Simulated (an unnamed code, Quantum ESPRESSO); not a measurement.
Records of electronic-structure calculations.

## Complex bands of SrZrO3, cubic perovskite type, lattice constant set to 3.994 Å

The structure is cubic, space group Pm-3m (No. 221). The conventional cell has a = 3.994 Å, b = 3.994 Å, c = 3.994 Å, α = 90.00°, β = 90.00°, γ = 90.00°. Nearest to Sr lie 12 O at 2.82 Å. Nearest to O lie 2 Zr at 2.00 Å and 4 Sr at 2.82 Å. Nearest to Zr lie 6 O at 2.00 Å. Farther neighbours and most contacts between anions are not listed.

```yaml
method: plane-wave DFT, LDA, GBRV ultrasoft pseudopotentials (and 2 further levels or steps)
program: Quantum ESPRESSO 7.5 and the unnamed code
settings_of_one_run: cutoff 40 Ry, fixed occupations, nbnd 24, SCF threshold 1.00e-9 Ry, gbrv-lda-1.5 potentials, 6×6×6 k-mesh, mpi ranks 2, pools 2, omp threads 1
notes: The structure was built from a prototype and need not be the compound’s stable phase. A semilocal gap is too small, often by a third to a half and by more in narrow-gap crystals, so real barriers decay faster. Spin-orbit coupling is left out; depending on the atoms that carry the levels of interest, it can split and shift them by tens to hundreds of meV.
gap_on_the_scf_mesh: 3.46 eV
smallest_kappa_at_mid_gap_among_the_four_k_points_at_the_zone_centre: 0.270 Å⁻¹
peak_of_the_smallest_kappa_in_the_stop_band_at_the_zone_centre: 0.285 Å⁻¹
peak_of_the_smallest_kappa_in_the_stop_band_at_1_over_2_0: 0.321 Å⁻¹
peak_of_the_smallest_kappa_in_the_stop_band_at_1_over_4_0: 0.305 Å⁻¹
energy_of_the_peak_at_the_zone_centre_over_the_highest_filled_level: 2.21 eV
peak_at_the_zone_centre_by_dft: 0.285 Å⁻¹
```

With a gap of 3.46 eV on the mesh, the smallest κ at mid-gap among the four k points, at the zone centre is 0.270 Å⁻¹ (LDA, GBRV ultrasoft). For a barrier with the Fermi level at mid-gap the slowest state found, at the zone centre, loses a factor of ten in probability every 4.3 Å or so.

Wall times in the study that this comes from, which may hold more runs than are used here (LDA, SrZrO3, 5 atoms), on shared hosts:

| program | run | k-mesh | cutoff | hardware | wall time |
| --- | --- | --- | --- | --- | --- |
| unnamed code | SCF and transmission | 6×6×6 | 420 eV | 2 threads of Intel Xeon Platinum 8488C (Sapphire Rapids) | 23 s |

Each time is that of one step. Some steps read the files of earlier runs, which need not all be listed here.

[Logs are printed without paths, hosts, clocks, repeated set-up lines and the standing remarks that a program may print on its own settings, such as how far it seeks lower states.]

[Hosts, paths, dates, database ids (printed as entryN), source tags and the programs' standing remarks are cut or masked in the printed files.]

[Maps of the electrostatic potential energy from the unnamed code leave out the sawtooth potential of an applied field or a dipole correction, so their vacuum need not be flat; planar profiles and work functions include it.]
